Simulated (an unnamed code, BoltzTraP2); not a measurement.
## Band extrema and thermoelectric coefficients of ZrC (invented, zincblende type)

How do electrons and holes move in ZrC (invented, zincblende type)? Find the band edges, their curvature and the transport coefficients against doping.

Main program and level: unnamed code; DFT PBE, scalar-relativistic, plane waves, PAW.

### Step 1. The structure

The structure is cubic, space group F-43m (No. 216). The conventional cell has a = 5.681 Å, b = 5.681 Å, c = 5.681 Å, α = 90.00°, β = 90.00°, γ = 90.00°. Nearest to Zr lie 4 C at 2.46 Å. C has 4 Zr at 2.46 Å nearest. Farther neighbours are not listed.

Structure file:

```cif
data_structure
_symmetry_space_group_name_H-M 'F-43m'
_symmetry_Int_Tables_number 216
_cell_length_a 5.6811
_cell_length_b 5.6811
_cell_length_c 5.6811
_cell_angle_alpha 90.000
_cell_angle_beta 90.000
_cell_angle_gamma 90.000
_cell_volume 183.36
loop_
_atom_site_label
_atom_site_type_symbol
_atom_site_symmetry_multiplicity
_atom_site_Wyckoff_symbol
_atom_site_fract_x
_atom_site_fract_y
_atom_site_fract_z
_atom_site_occupancy
Zr1 Zr 4 a 0.00000 0.00000 0.00000 1
C1 C 4 c 0.25000 0.25000 0.25000 1
```

### Step 2. A first look on a coarse mesh

A cheap first run: it tells metal from semiconductor and sets the mesh and the occupations of what follows.

input.yaml

```yaml
crystal:
  lattice:
    - [0.0, 2.84056, 2.84056]
    - [2.84056, 0.0, 2.84056]
    - [2.84056, 2.84056, 0.0]
  atoms:
    - { symbol: Zr, position: [0.0, 0.0, 0.0] }
    - { symbol: C, position: [0.75, 0.75, 0.75] }
kpoints:
  mp_grid: { grid: [6, 6, 6] }
hamiltonian:
  xc: pbe
scf:
  occupations: { method: gaussian, width: 0.1 }
output:
  forces: true
  stress: true
  eigenvalues: true
```

Run with:

```bash
$ dft run input.yaml --threads 2 --pin off --max-ram 5120MiB --backend cpu --events-out ev --progress --plain --runs-dir out
```

Numbers of over 12 decimals in the logs are rounded to 6 here.

The log of the run:

```text
Engine: dft, aarch64-unknown-linux-gnu
Pseudopotentials: kind: paw
Pseudopotential: Zr, paw, valence charge 12, recommended cutoff 420 eV (normal), Zr.paw
Pseudopotential: C, paw, valence charge 4, recommended cutoff 420 eV (normal), C.paw
Functional definition: PBE
  parameter kappa = 0.804
  parameter beta = 0.066725
  exchange = pbe_x(kappa = kappa, mu = beta*pi^2/3)
  correlation = pbe_c(beta = beta)
Crystal: 2 atoms, lattice volume = 45.840 Å³
Basis set: ecut = 420 eV, 893 PW (Γ), exchange–correlation on 54×54×54 points (8 copies of the dense FFT grid, shifted against one another)
Bands: 12, of which v1, the nominal top of the filled ones, is band 8 counted from 1 (7 counted from 0)
Symmetry: 24 space group operations
Space group: F-43m (ITA 216), of the structure as read, at distance tolerance 3.6e-5 Å
k-points: 16 of 216 (time reversal used)
Non-local potential: Zr, projectors of the file, l = 0: 3, l = 1: 2, l = 2: 2, l = 3: 2
Non-local potential: C, projectors of the file, l = 0: 2, l = 1: 2, l = 2: 1
PAW form: soft (Blöchl's): semilocal exchange-correlation on the pseudo side does not see the compensation charge
PAW one-centre angular grid: Zr, 590 points (default); XC on 64 Gauss nodes
PAW one-centre angular grid: C, 110 points (default); XC on 64 Gauss nodes
Initial density: superposition of atomic densities (neutral atoms: chi_scale 0, normalization atom), corrected by the library's trained network
Initial wavefunctions: pseudopotential atomic-orbital guess
Functional: x = pbe(κ = 0.804, μ = 0.219515), c = pbe(β = 0.066725)
SCF iter   1: F=—  HF=-4433.924125 eV  |F-HF|=—  |Δ(HF+E_count)|=         —  Δρ=5.08e-3  dr2=2.10e-2  ethr=1.77e-3  ⟨swp⟩=4.8  Hψ=964  notcnv=0
preconditioner: auto → none  [insulator: Δε(μ)=0.653 eV  Ē_g=5.931 eV  σ=0.100 eV  W_gap=1.00  n_scr=14 (ndim 8)  ℏωp=15.5 eV  f_vac=0.000  D(μ)=0.00/eV (n_scr^D=0)  ε∞_Penn≈7.8]
SCF iter   2: F=—  HF=-4433.920347 eV  |F-HF|=—  |Δ(HF+E_count)|=   3.78e-3  Δρ=1.38e-3  dr2=8.47e-4  ethr=1.31e-4  ⟨swp⟩=1.2  Hψ=332  notcnv=0
SCF iter   3: F=—  HF=-4433.920648 eV  |F-HF|=—  |Δ(HF+E_count)|=   3.01e-4  Δρ=4.74e-4  dr2=5.80e-5  ethr=5.29e-6  ⟨swp⟩=2.1  Hψ=232  notcnv=0
SCF iter   4: F=—  HF=-4433.920727 eV  |F-HF|=—  |Δ(HF+E_count)|=   7.91e-5  Δρ=4.69e-5  dr2=7.81e-7  ethr=3.62e-7  ⟨swp⟩=2.0  Hψ=255  notcnv=0
iter 5 did not close the SCF: its close was put off for the readings that it lacked (scf_convergence_deferred on its scf_iter line)
SCF iter   5: F=-4433.920728 eV  HF=-4433.920728 eV  |F-HF|=4.12e-9  |Δ(HF+E_count)|=   1.47e-6  Δρ=7.71e-6  dr2=3.63e-8  ethr=4.88e-9  ⟨swp⟩=2.0  Hψ=320  notcnv=0
SCF iter   6: F=-4433.920728 eV  HF=-4433.920728 eV  |F-HF|=1.96e-10  |Δ(HF+E_count)|=   1.61e-8  Δρ=1.37e-6  dr2=3.60e-10  ethr=2.27e-10  ⟨swp⟩=2.0  Hψ=578  notcnv=0
SCF 1 converged in 6 iterations: F = -4433.920728 eV  dr2 = 3.60e-10
  greatest PAW one-centre occupation: 0.996 electrons in one spin orbital (limit 2), on the Zr atom at site 0 (counted from 0), in its partial waves of l = 0
SCF converged after 6 iterations
Free energy (F): -4433.920728 eV
Harris-Foulkes:  -4433.920728 eV  (|F-HF|=1.96e-10)
Internal energy: -4433.920727 eV  (E = F + TS)
E sigma→0 (E₀):  -4433.920728 eV
Entropy (-TS):   -0.000001 eV (-0.001 meV/atom)
Fermi energy:    7.002773 eV
--- Per-component energies (eV) ---
  E_band       = -176.288145
  E_kinetic    = 405.079568
  E_local      = -963.319636  (includes V_loc(G=0)·N_el)
  E_nonlocal   = 104.868290
  E_hartree    = 302.633274
  E_xc         = -204.573219
  E_vxc        = -243.495107  (∫ρ·V_xc dr)
  E_paw        = -3051.361665  (= ΣΔE_a)
  E_vpaw       = -84.688044  (= ΣTr[D̂ρ^β])
  E_aug_tail   = 0.000029  (compensation charges beyond the density's cutoff)
  E_ewald      = -1027.247369
  E_smearing   = -0.000001  (= −TS)
  E_closure    = -0.000000  (closes the sum)
  Σ components = -4433.920728   (vs F -4433.920728, Δ=0.00e0)
--- Forces (eV/Å), atoms counted from 1 ---
  atom   1  Zr    -0.00000000     0.00000000    -0.00000000
  atom   2  C      0.00000000    -0.00000000    -0.00000000
  max |Σ_I F_I| component: 1.11e-16 eV/Å
--- Stress (GPa, compression-positive) ---
      -25.512825      -0.000000      -0.000000
        0.000000     -25.512825       0.000000
       -0.000000       0.000000     -25.512825
  P = ⅓ Tr σ = -25.5128 GPa (-255.128 kbar)
--- Band table (eV; the first three rows and the last of 16) ---
  k-point 0: bands = [... 4 lower, -2.1058, 5.2798, 5.2798, 5.2798, 8.9749, 8.9749, 9.0318, 13.0030]
  k-point 1: bands = [... 4 lower, -1.9087, 4.9201, 5.4133, 5.4133, 8.8675, 8.8675, 9.9408, 12.3938]
  k-point 2: bands = [... 4 lower, -1.5188, 4.6899, 5.6252, 5.6252, 9.0005, 9.0005, 10.1938, 12.1734]
  k-point 15: bands = [... 4 lower, -1.0876, 4.6944, 6.0476, 6.7085, 7.2960, 9.0261, 9.8204, 10.5238]
```

It took 0.52 s on 2 threads of Arm Neoverse V2, shared host; peak memory 0.28 GiB.

In the SCF lines HF is the Harris–Foulkes energy and dr2 the Hartree energy of the density residual, in eV; the loop may stop once dr2 is under the threshold and the program's other checks hold. Hψ counts applications of the Hamiltonian.

Numbers from this step:

| Property | Result |
| --- | --- |
| free energy | -4433.9207 eV |
| pressure | -25.51 GPa |
| energy per atom | -2216.9604 eV |
| volume per atom | 22.92 Å³ |
| VBM k | 0.1667, -0.5, -0.3333 |
| CBM k | 0.1667, -0.5, -0.3333 |
| gap on the ground-state mesh | 0.5875 eV |
| direct gap on the ground-state mesh | 0.5875 eV |

The cell starts stretched (-25.5 GPa), and the mesh shows a gap of 0.59 eV.

### Step 3. Rough relaxation

The start is far from rest, so a rough relaxation on the coarse mesh comes first.

input.yaml, as its differences from that of step 2:

```diff
@@ -18 +18,6 @@
   eigenvalues: true
+relax:
+  adjacent_minimum: "off"
+  f_tol: 0.05
+  max_steps: 80
+  cell: { stress_tol: 0.5 }
```

The log of the run:

```text
[...]
Crystal: 2 atoms, lattice volume = 45.840 Å³
Basis set: ecut = 420 eV, 893 PW (Γ), exchange–correlation on 54×54×54 points (8 copies of the dense FFT grid, shifted against one another)
Bands: 12, of which v1, the nominal top of the filled ones, is band 8 counted from 1 (7 counted from 0)
Symmetry: 24 space group operations
[...]
k-points: 16 of 216 (time reversal used)
[...]
SCF iter   1: F=—  HF=-4433.924125 eV  |F-HF|=—  |Δ(HF+E_count)|=         —  Δρ=5.08e-3  dr2=2.10e-2  ethr=1.77e-3  ⟨swp⟩=4.8  Hψ=964  notcnv=0
[...]
SCF iter   6: F=-4433.920728 eV  HF=-4433.920728 eV  |F-HF|=1.96e-10  |Δ(HF+E_count)|=   1.61e-8  Δρ=1.37e-6  dr2=3.60e-10  ethr=2.27e-10  ⟨swp⟩=2.0  Hψ=578  notcnv=0
SCF 1 converged in 6 iterations: F = -4433.920728 eV  dr2 = 3.60e-10
[...]
relax step   1: F+E_penalty+E_count = -4433.92072847 eV  Δ(F+E_penalty+E_count) = +0.000e0 eV  max|allowed force component| = 2.868e-16 eV/Å  Δτ_max = 0.0000 Å  P = -25.513 GPa  Ω = 45.840 Å³  (6 SCF iters, dr2 threshold 1.00e-7 eV, accepted)
Crystal: 2 atoms, lattice volume = 39.457 Å³
Basis set: ecut = 420 eV, 749 PW (Γ), exchange–correlation on 54×54×54 points (8 copies of the dense FFT grid, shifted against one another)
[...]
iter 1 solved again at ethr=1.78e-3 eV; its pass at ethr=3.10e-3 eV (dr2=2.84e-1 eV) is discarded
[...]
SCF iter   6: F=-4434.829420 eV  HF=-4434.829420 eV  |F-HF|=9.38e-10  |Δ(HF+E_count)|=   2.07e-8  Δρ=1.62e-6  dr2=1.22e-9  ethr=1.06e-10  ⟨swp⟩=2.5  Hψ=616  notcnv=0
SCF 2 converged in 6 iterations: F = -4434.829420 eV  dr2 = 1.22e-9
relax step   2: F+E_penalty+E_count = -4434.82941988 eV  Δ(F+E_penalty+E_count) = -9.087e-1 eV  max|allowed force component| = 3.932e-16 eV/Å  Δτ_max = 0.0000 Å  P = -18.662 GPa  Ω = 39.457 Å³  energy of the carried Pulay correction = +4.960e-3 eV  (6 SCF iters, dr2 threshold 2.00e-7 eV, accepted)
Crystal: 2 atoms, lattice volume = 33.696 Å³
Basis set: ecut = 420 eV, 645 PW (Γ), exchange–correlation on 54×54×54 points (8 copies of the dense FFT grid, shifted against one another)
[...]
SCF iter   6: F=-4435.264680 eV  HF=-4435.264680 eV  |F-HF|=4.30e-10  |Δ(HF+E_count)|=   1.79e-8  Δρ=3.19e-6  dr2=1.74e-9  ethr=3.49e-10  ⟨swp⟩=2.6  Hψ=691  notcnv=0
SCF 3 converged in 6 iterations: F = -4435.264680 eV  dr2 = 1.74e-9
relax step   3: F+E_penalty+E_count = -4435.26468030 eV  Δ(F+E_penalty+E_count) = -4.353e-1 eV  max|allowed force component| = 1.527e-16 eV/Å  Δτ_max = 0.0000 Å  P = -3.129 GPa  Ω = 33.696 Å³  energy of the carried Pulay correction = +1.012e-2 eV  (6 SCF iters, dr2 threshold 2.00e-7 eV, accepted)
[...]
relax step   4: F+E_penalty+E_count = -4435.27241468 eV  Δ(F+E_penalty+E_count) = -7.734e-3 eV  max|allowed force component| = 1.156e-16 eV/Å  Δτ_max = 0.0000 Å  P = +0.957 GPa  Ω = 32.735 Å³  energy of the carried Pulay correction = +1.106e-2 eV  (6 SCF iters, dr2 threshold 2.00e-7 eV, accepted)
[...]
relax step   5: F+E_penalty+E_count = -4435.27284159 eV  Δ(F+E_penalty+E_count) = -4.269e-4 eV  max|allowed force component| = 6.014e-17 eV/Å  Δτ_max = 0.0000 Å  P = +0.009 GPa  Ω = 32.947 Å³  energy of the carried Pulay correction = +1.085e-2 eV  (6 SCF iters, dr2 threshold 2.00e-7 eV, accepted)
Basis set: ecut = 420 eV, 645 PW (Γ), exchange–correlation on 50×50×50 points (8 copies of the dense FFT grid, shifted against one another)
[...]
SCF iter   6: F=-4435.269860 eV  HF=-4435.269860 eV  |F-HF|=9.09e-13  |Δ(HF+E_count)|=  1.27e-11  Δρ=3.49e-8  dr2=1.66e-13  ethr=1.00e-12  ⟨swp⟩=1.9  Hψ=536  notcnv=0
SCF 6 converged in 6 iterations: F = -4435.269860 eV  dr2 = 1.66e-13
relax step   6: F+E_penalty+E_count = -4435.26985980 eV  Δ(F+E_penalty+E_count) = +2.982e-3 eV  max|allowed force component| = 1.295e-16 eV/Å  Δτ_max = 0.0000 Å  P = -0.138 GPa  Ω = 32.947 Å³  stress off target by 1.38e-1 GPa  SCF on the basis re-selected at this cell (its energy is not comparable with the rows above)  (6 SCF iters)
basis re-selected at this cell: Δ(F+E_penalty+E_count) = +2.982e-3 eV, ΔP = -0.146 GPa vs the last step (what re-selecting the basis moved, of the pressure what is left beyond the Pulay correction that the steps carried, after the strain that the cell walked since its last selection, with what the two solves' SCF thresholds leave and, on support functions, any second-order correction that the steps lacked; it is no measure of the basis error at this ecutwfc). The dense FFT grid was sized anew with the basis: this SCF ran on 25×25×25 points, the steps before it on 27×27×27, so part of this shift can come from that change (see relax.cell in the input reference). [rest of the remark cut]
SCF converged after 6 iterations
Free energy (F): -4435.269860 eV
[...]
Internal energy: -4435.269857 eV  (E = F + TS)
E sigma→0 (E₀):  -4435.269858 eV
Entropy (-TS):   -0.000003 eV (-0.002 meV/atom)
Fermi energy:    10.975550 eV
[...]
--- Stress (GPa, compression-positive) ---
       -0.137524      -0.000000      -0.000000
       -0.000000      -0.137524       0.000000
       -0.000000       0.000000      -0.137524
  P = ⅓ Tr σ = -0.1375 GPa (-1.375 kbar)
--- Band table (eV; the first three rows and the last of 16) ---
  k-point 0: bands = [... 4 lower, 0.8547, 8.4244, 8.4244, 8.4244, 13.7819, 13.7819, 14.0576, 19.0979]
  k-point 1: bands = [... 4 lower, 1.2010, 8.0749, 8.6279, 8.6279, 13.5598, 13.5598, 15.0881, 18.5501]
  k-point 2: bands = [... 4 lower, 1.8325, 8.0246, 8.9369, 8.9369, 13.7736, 13.7736, 15.3430, 18.3175]
  k-point 15: bands = [... 4 lower, 2.5357, 7.7054, 9.8344, 10.6710, 11.2514, 13.9190, 15.2712, 16.3404]
--- Relaxed structure (5 steps of the walk, 5 accepted, 1 SCFs on fresh bases) ---
  F+E_penalty+E_count = -4435.26985980 eV   max|allowed force component| = 1.295e-16 eV/Å   (the final SCF, on the basis selected at the relaxed cell)
  cell:  # Å, volume = 32.9467 Å³
    - [0, 2.544449, 2.544449]
    - [2.544449, 0, 2.544449]
    - [2.544449, 2.544449, 0]
  atoms:
    - { symbol: Zr, position: [0, 0, 0] }
    - { symbol: C, position: [0.75, 0.75, 0.75] }
```

Wall time 3.4 s (2 threads); peak memory 0.29 GiB; 6.2 s of CPU time.

Relaxation path:

| step | energy less that of the first step (eV) | largest force component (eV/Å) | pressure (GPa) | volume (Å³) |
| --- | --- | --- | --- | --- |
| 1 | 0.0000 | 0.0000 | -25.51 | 45.84 |
| 2 | -0.9087 | 0.0000 | -18.66 | 39.46 |
| 3 | -1.3440 | 0.0000 | -3.13 | 33.70 |
| 4 | -1.3517 | 0.0000 | 0.96 | 32.73 |
| 5 | -1.3521 | 0.0000 | 0.01 | 32.95 |
| 6* | -1.3491 | 0.0000 | -0.14 | 32.95 |

Relaxation steps marked * repeat the geometry before them on a plane-wave basis chosen anew for their cell, so energy and pressure can jump there.

The run keeps the 24 symmetry operations that it works with, so distortions that break them were not tested.

| conventional cell, symmetrised | before | after | change |
| --- | --- | --- | --- |
| a (Å) | 5.681 | 5.089 | -10.4 % |
| b (Å) | 5.681 | 5.089 | -10.4 % |
| c (Å) | 5.681 | 5.089 | -10.4 % |
| volume (Å³/atom) | 22.92 | 16.47 | -28.1 % |

The relaxed structure:

```cif
data_structure
_symmetry_space_group_name_H-M 'P 1'
_symmetry_Int_Tables_number 1
_cell_length_a 3.5984
_cell_length_b 3.5984
_cell_length_c 3.5984
_cell_angle_alpha 60.000
_cell_angle_beta 60.000
_cell_angle_gamma 60.000
_cell_volume 32.95
loop_
_atom_site_label
_atom_site_type_symbol
_atom_site_fract_x
_atom_site_fract_y
_atom_site_fract_z
_atom_site_occupancy
Zr1 Zr 0.00000 0.00000 0.00000 1
C2 C 0.75000 0.75000 0.75000 1
```

Numbers from this step:

- free energy: -4435.2699 eV
- pressure: -0.1375 GPa
- energy per atom: -2217.6349 eV
- volume per atom: 16.47 Å³
- VBM k: 0, -0.5, -0.5
- gap on the ground-state mesh: 0.5429 eV
- direct gap on the ground-state mesh: 0.5803 eV

The relaxation ends with a pressure of -0.14 GPa.

[end of part 1 of 3]

[Launcher and loader lines and one remark on files are left out of these logs.]

[Logs are printed without paths, hosts, clocks, repeated set-up lines and the standing remarks that a program may print on its own settings, such as how far it seeks lower states.]

[Hosts, paths, dates, database ids (printed as entryN), source tags and the programs' standing remarks are cut or masked in the printed files.]
